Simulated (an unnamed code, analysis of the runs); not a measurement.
# From contact to tunnelling in a linear C chain, part 4 of 4

Aim: how does the conductance of a linear C chain fall as one bond is opened?

unnamed code; DFT PBEsol, plane waves, PAW; relaxation of a chain's period (the session's first sound run).

So far, transmission at the energy nearest the Fermi level, one spin: step 4 (transmission between the leads, stretch of the bond -0.2 Å …) 1.87; step 8 (stretch of the bond 1.2 Å) 0.117; step 9 (stretch of the bond 1.8 Å) 0.00878; step 12 (stretch of the bond 3.3 Å) 3.9e-5; step 13 (stretch of the bond 4.2 Å, k-mesh 1×1×5) 1.8e-6.

## Step 14: Comparing the runs

Times are for 4 threads of AMD EPYC 9R14 (Zen 4), shared host. The series side by side:

| no. | stretch of the bond (Å) | conductance at 300 K (G₀) | time | memory (GiB) |
| --- | --- | --- | --- | --- |
| 1 | -0.2 | 1.874 | 9.8 s | 1.7 |
| 2 | 0.3 | 1.704 | 9.7 s | 1.7 |
| 3 | 0.7 | 0.8070 | 12 s | 1.7 |
| 4 | 1.2 | 0.1169 | 13 s | 1.8 |
| 5 | 1.8 | 0.008792 | 14 s | 1.8 |
| 6 | 2.5 | 6.25e-4 | 13 s | 1.9 |
| 7 | 3.3 | 3.89e-5 | 14 s | 1.9 |
| 8 | 4.2 | 1.84e-6 | 14 s | 1.7 |

The runs together. Table of transmission by energy, zero at the Fermi level:

| energy (eV) | -0.2 | 0.3 | 1.2 | 1.8 | 3.3 | 4.2 |
| --- | --- | --- | --- | --- | --- | --- |
| -2.0000 | 1.76 | 1.47 | 0.0333 | 0.00137 | 3.5e-6 | 1.2e-7 |
| -1.7550 | 1.77 | 1.49 | 0.0400 | 0.00178 | 4.9e-6 | 1.8e-7 |
| -1.5100 | 1.79 | 1.52 | 0.0477 | 0.00232 | 6.8e-6 | 2.6e-7 |
| -1.2650 | 1.81 | 1.56 | 0.0568 | 0.00304 | 9.5e-6 | 3.7e-7 |
| -0.9850 | 1.83 | 1.61 | 0.0693 | 0.00412 | 1.4e-5 | 5.7e-7 |
| -0.7400 | 1.85 | 1.65 | 0.0818 | 0.00526 | 1.9e-5 | 8.1e-7 |
| -0.4950 | 1.86 | 1.68 | 0.0949 | 0.00651 | 2.5e-5 | 1.1e-6 |
| -0.2500 | 1.87 | 1.70 | 0.107 | 0.00773 | 3.2e-5 | 1.5e-6 |
| -0.0750 | 1.87 | 1.70 | 0.114 | 0.00850 | 3.7e-5 | 1.7e-6 |
| -0.0050 | 1.87 | 1.70 | 0.117 | 0.00878 | 3.9e-5 | 1.8e-6 |
| 0.2400 | 1.87 | 1.70 | 0.123 | 0.00957 | 4.5e-5 | 2.2e-6 |
| 0.4850 | 1.86 | 1.69 | 0.126 | 0.0101 | 5.1e-5 | 2.6e-6 |
| 0.7650 | 1.85 | 1.67 | 0.126 | 0.0105 | 5.7e-5 | 3.1e-6 |
| 1.0100 | 1.84 | 1.65 | 0.126 | 0.0108 | 6.3e-5 | 3.5e-6 |
| 1.2550 | 1.83 | 1.63 | 0.125 | 0.0112 | 7.0e-5 | 4.1e-6 |
| 1.5000 | 1.82 | 1.62 | 0.126 | 0.0116 | 7.8e-5 | 4.7e-6 |
| 1.7450 | 1.81 | 1.62 | 0.128 | 0.0122 | 8.9e-5 | 5.6e-6 |

## Step 15: Fit

This step: exponential fit of the tunnelling conductance (analysis of the runs above).

A straight line through the logarithm tests for exponential decay.

Table of conductance of the junction by stretch of one bond:

| stretch of one bond (Å) | conductance of the junction (G₀) |
| --- | --- |
| 1.800 | 0.00879 |
| 2.500 | 6.3e-4 |
| 3.300 | 3.9e-5 |
| 4.200 | 1.8e-6 |

Least-squares line through the logarithm of the conductance of the junction (ln values against stretch of one bond). The fit:

| slope | intercept | r.m.s. residual | points |
| --- | --- | --- | --- |
| -3.519 | 1.513 | 0.0759 | 4 |

By hand, from the two widest gaps: β = ln(3.9e-5 / 1.8e-6) / 0.9 Å = 3.39 per Å. With G ∝ exp(−2κd), κ = 1.695 Å⁻¹, and a flat barrier of ħ²κ²/2m = 3.81 eV·Å² × κ² = 10.94 eV would give it.

## Step 16: The same system on other settings

This step: DFT PBEsol, plane waves, PAW; transmission of a junction in a chain; changed: output.transmission.reduced_basis = false, output.transmission.e_range = [-1, 1], output.transmission.de = 0.035 (unnamed code).

The atoms of the transmission run (1.2 Å) are kept and the input is varied, to see whether the result depends on it.

File input.yaml:

```yaml
crystal:
  lattice:
    - [7.5, 0.0, 0.0]
    - [0.0, 7.5, 0.0]
    - [0.0, 0.0, 21.6980740246]
  atoms:
    - { symbol: C, position: [0.5, 0.5, 0.0] }
    - { symbol: C, position: [0.5, 0.5, 0.059043472] }
    - { symbol: C, position: [0.5, 0.5, 0.118086944] }
    - { symbol: C, position: [0.5, 0.5, 0.177130416] }
    - { symbol: C, position: [0.5, 0.5, 0.236173888] }
    - { symbol: C, position: [0.5, 0.5, 0.29521736] }
    - { symbol: C, position: [0.5, 0.5, 0.354260832] }
    - { symbol: C, position: [0.5, 0.5, 0.413304304] }
    - { symbol: C, position: [0.5, 0.5, 0.527652224] }
    - { symbol: C, position: [0.5, 0.5, 0.586695696] }
    - { symbol: C, position: [0.5, 0.5, 0.645739168] }
    - { symbol: C, position: [0.5, 0.5, 0.70478264] }
    - { symbol: C, position: [0.5, 0.5, 0.763826112] }
    - { symbol: C, position: [0.5, 0.5, 0.822869584] }
    - { symbol: C, position: [0.5, 0.5, 0.881913056] }
    - { symbol: C, position: [0.5, 0.5, 0.940956528] }
kpoints:
  mp_grid: { grid: [1, 1, 6] }
scf:
  occupations: { method: fermi_dirac, width: 0.05 }
hamiltonian:
  xc: pbesol
output:
  transmission:
    e_range: [-1, 1]
    de: 0.035
    kmesh: [1, 1]
    reduced_basis: false
    leads: [[15, 0]]
  dos: { projected: true, e_range: [-4, 3] }
  write_potential: true
  write_density: true
  volumetric_format: npy
```

Launch:

```bash
> dft run input.yaml --threads 4 --pin off --max-ram 8192MiB --backend cpu --events-out ev --progress --plain --runs-dir out
```

Numbers of over 12 decimals in the logs are rounded to 6 here.

The log of the run:

```text
[...]
Crystal: 16 atoms, lattice volume = 1220.517 Å³
Basis set: ecut = 420 eV, 23921 PW (Γ)
Bands: 48, of which v1, the nominal top of the filled ones, is band 32 counted from 1 (31 counted from 0)
Symmetry: 16 space group operations
[...]
k-points: 4 of 6
[...]
SCF iter   1: F=—  HF=-3922.562654 eV  |F-HF|=—  |Δ(HF+E_count)|=         —  Δρ=4.91e-3  dr2=4.36e-1  ethr=1.77e-3  ⟨swp⟩=13.0  Hψ=1299  notcnv=0  defer=15
[...]
SCF iter  14: F=-3922.523887 eV  HF=-3922.523887 eV  |F-HF|=1.02e-8  |Δ(HF+E_count)|=   5.98e-9  Δρ=1.04e-6  dr2=1.68e-8  ethr=1.56e-10  ⟨swp⟩=20.8  Hψ=1082  notcnv=0
SCF 1 converged in 14 iterations: F = -3922.523887 eV  dr2 = 1.68e-8
[...]
transmission: 6 of 28 steps passed
transmission: 10 of 28 steps passed
[...]
transmission: 28 of 28 steps passed
[...]
SCF converged after 14 iterations
Free energy (F): -3922.523887 eV
[...]
Internal energy: -3922.360368 eV  (E = F + TS)
E sigma→0 (E₀):  -3922.442127 eV
Entropy (-TS):   -0.163519 eV (-10.220 meV/atom)
Fermi energy:    -4.402173 eV
[...]
--- Band table (eV) ---
  k-point 0: bands = [... 28 lower, -5.5911, -5.5911, -4.4067, -4.3853, -4.3853, -3.3911, -3.3911, -1.7656, ... 12 higher]
  k-point 1: bands = [... 28 lower, -5.5627, -5.5627, -4.4288, -4.4288, -4.4067, -3.3390, -3.3390, -1.8314, ... 12 higher]
  k-point 2: bands = [... 28 lower, -5.5044, -5.5044, -4.5126, -4.5126, -4.4067, -3.2354, -3.2354, -1.9568, ... 12 higher]
  k-point 3: bands = [... 28 lower, -5.4739, -5.4739, -4.5539, -4.5539, -4.4067, -3.1823, -3.1823, -2.0191, ... 12 higher]
--- Transmission ---
  basis      : 497 plane waves across, 28 finite elements along
  points     : 1, standing for a mesh of 1 x 1
[...]
filled         : 191.4 meV under the level at which it is neutral
    channels       : 2.000000e0 a spin
[...]
junction   : crystal 0 to crystal 0, -0.11 to 20.31 Å
    transmission   : 1.174980e-1 a spin
    conductance    : 1.6108e13 S/m² at 300 K (1.6102e13 on every other energy)
[...]
resistance     : 5.8449e-2 Ω µm² beyond half of each lead's own
```

Run time: 78 s. Hardware: 4 threads of AMD EPYC 9R14 (Zen 4), shared host; peak memory 2.3 GiB; 5 min of CPU time.

Numbers from this step:

```
energy at zero smearing                                      : -3922.4421 eV
transmission at the energy nearest the Fermi level, one spin : 0.1175
step of the lead's Hamiltonian                               : 2.8 meV
conductance of the junction                                  : 0.1169 G₀
```

Transmission, one spin against energy, zero at the Fermi level:

| energy (eV) | transmission, one spin |
| --- | --- |
| -1.000 | 0.0686 |
| -0.895 | 0.0738 |
| -0.825 | 0.0774 |
| -0.720 | 0.0829 |
| -0.615 | 0.0885 |
| -0.510 | 0.0941 |
| -0.440 | 0.0978 |
| -0.335 | 0.103 |
| -0.230 | 0.108 |
| -0.160 | 0.111 |
| -0.055 | 0.115 |
| 0.015 | 0.117 |
| 0.050 | 0.119 |
| 0.155 | 0.121 |
| 0.225 | 0.123 |
| 0.330 | 0.125 |
| 0.435 | 0.126 |
| 0.505 | 0.126 |
| 0.610 | 0.126 |
| 0.715 | 0.127 |
| 0.820 | 0.126 |
| 0.890 | 0.126 |
| 0.995 | 0.126 |

It took 78 s against 13 s for the run it varies, and the conductance is 0.117 G₀ against 0.117 G₀.

The transmission at the energy nearest the Fermi level, one spin, channels at the energy nearest the Fermi level, one spin, step of the lead's Hamiltonian and conductance of the lead as this run defines it stay within 0.2 % plus 0.001 of the run it varies.

## Step 17: A varied input

This step: DFT PBEsol, plane waves, PAW; transmission of a junction in a chain; changed: output.transmission.temperature = 600.0, output.transmission.reduced_basis = false (unnamed code).

The atoms of the transmission run (1.2 Å) are kept and the input is varied, to see whether the result depends on it.

input.yaml: that of step 16 with these lines changed.

```diff
@@ -30,3 +30,3 @@
   transmission:
-    e_range: [-1, 1]
+    e_range: [-2, 2]
     de: 0.035
@@ -35,2 +35,3 @@
     leads: [[15, 0]]
+    temperature: 600.0
   dos: { projected: true, e_range: [-4, 3] }
```

The log of the run:

```text
[...]
Crystal: 16 atoms, lattice volume = 1220.517 Å³
Basis set: ecut = 420 eV, 23921 PW (Γ)
Bands: 48, of which v1, the nominal top of the filled ones, is band 32 counted from 1 (31 counted from 0)
Symmetry: 16 space group operations
[...]
k-points: 4 of 6
[...]
SCF iter   1: F=—  HF=-3922.562654 eV  |F-HF|=—  |Δ(HF+E_count)|=         —  Δρ=4.91e-3  dr2=4.36e-1  ethr=1.77e-3  ⟨swp⟩=13.0  Hψ=1299  notcnv=0  defer=15
[...]
SCF iter  14: F=-3922.523887 eV  HF=-3922.523887 eV  |F-HF|=1.02e-8  |Δ(HF+E_count)|=   5.98e-9  Δρ=1.04e-6  dr2=1.68e-8  ethr=1.56e-10  ⟨swp⟩=20.8  Hψ=1082  notcnv=0
SCF 1 converged in 14 iterations: F = -3922.523887 eV  dr2 = 1.68e-8
[...]
transmission: 6 of 28 steps passed
transmission: 10 of 28 steps passed
[...]
transmission: 28 of 28 steps passed
[...]
SCF converged after 14 iterations
Free energy (F): -3922.523887 eV
[...]
Internal energy: -3922.360368 eV  (E = F + TS)
E sigma→0 (E₀):  -3922.442127 eV
Entropy (-TS):   -0.163519 eV (-10.220 meV/atom)
Fermi energy:    -4.402173 eV
[...]
--- Band table (eV) ---
  k-point 0: bands = [... 28 lower, -5.5911, -5.5911, -4.4067, -4.3853, -4.3853, -3.3911, -3.3911, -1.7656, ... 12 higher]
  k-point 1: bands = [... 28 lower, -5.5627, -5.5627, -4.4288, -4.4288, -4.4067, -3.3390, -3.3390, -1.8314, ... 12 higher]
  k-point 2: bands = [... 28 lower, -5.5044, -5.5044, -4.5126, -4.5126, -4.4067, -3.2354, -3.2354, -1.9568, ... 12 higher]
  k-point 3: bands = [... 28 lower, -5.4739, -5.4739, -4.5539, -4.5539, -4.4067, -3.1823, -3.1823, -2.0191, ... 12 higher]
--- Transmission ---
  basis      : 497 plane waves across, 28 finite elements along
  points     : 1, standing for a mesh of 1 x 1
[...]
filled         : 191.7 meV under the level at which it is neutral
    channels       : 2.000000e0 a spin
[...]
junction   : crystal 0 to crystal 0, -0.11 to 20.31 Å
    transmission   : 1.168478e-1 a spin
    conductance    : 1.6083e13 S/m² at 600 K (1.6083e13 on every other energy)
[...]
resistance     : 5.8549e-2 Ω µm² beyond half of each lead's own
```

Wall time 2.1 min (4 threads); peak memory 3.1 GiB.

Numbers from this step:

```yaml
transmission_at_the_energy_nearest_the_fermi_level_one_spin: 0.1168
conductance_of_the_junction: 0.1168 G₀
```

Table of transmission, one spin by energy, zero at the Fermi level:

| energy (eV) | transmission, one spin |
| --- | --- |
| -2.000 | 0.0333 |
| -1.790 | 0.0390 |
| -1.615 | 0.0442 |
| -1.405 | 0.0514 |
| -1.195 | 0.0597 |
| -0.985 | 0.0693 |
| -0.810 | 0.0781 |
| -0.600 | 0.0893 |
| -0.390 | 0.100 |
| -0.215 | 0.109 |
| -0.005 | 0.117 |
| 0.205 | 0.122 |
| 0.415 | 0.126 |
| 0.590 | 0.126 |
| 0.800 | 0.126 |
| 1.010 | 0.126 |
| 1.185 | 0.125 |
| 1.395 | 0.125 |
| 1.605 | 0.126 |
| 1.815 | 0.129 |

It took 2.1 min against 13 s for the run it varies, and the conductance is 0.117 G₀ against 0.117 G₀.

The transmission at the energy nearest the Fermi level, one spin, channels at the energy nearest the Fermi level, one spin, step of the lead's Hamiltonian and conductance of the lead as this run defines it stay within 0.2 % plus 0.001 of the run it varies.

## Step 18: Summary of results

| Property | Result |
| --- | --- |
| conductance, bond stretched by -0.2 Å | 1.87 G₀ |
| conductance, bond stretched by 0.3 Å | 1.70 G₀ |
| conductance, bond stretched by 0.7 Å | 0.807 G₀ |
| conductance, bond stretched by 1.2 Å | 0.117 G₀ |
| conductance, bond stretched by 1.8 Å | 0.00879 G₀ |
| conductance, bond stretched by 2.5 Å | 6.3e-4 G₀ |
| conductance, bond stretched by 3.3 Å | 3.9e-5 G₀ |
| conductance, bond stretched by 4.2 Å | 1.8e-6 G₀ |
| mean slope of −ln G over the 4 widest gaps | 3.52 per Å, one decade in 0.65 Å |

What this shows: The conductance falls from 1.87 G₀ to 1.8e-6 G₀ as the bond goes from -0.2 to 4.2 Å of stretch. If the last points tunnel through a flat barrier, the slope of 3.52 per Å, fitted over the 4 widest gaps, answers to an apparent barrier of 11.8 eV; this is no work function, since the chain's confinement and orbital character enter. The other bonds were kept at the relaxed length, so the jump to contact of a real chain is absent. Transport is coherent and elastic here: the atoms are frozen, so scattering by vibrations plays no part. The lead's cell of one atom keeps the chain straight and evenly spaced; a zigzag or dimerised form may lie lower.

[Logs are printed without paths, hosts, clocks, repeated set-up lines and the standing remarks that a program may print on its own settings, such as how far it seeks lower states.]

[Hosts, paths, dates, database ids (printed as entryN), source tags and the programs' standing remarks are cut or masked in the printed files.]
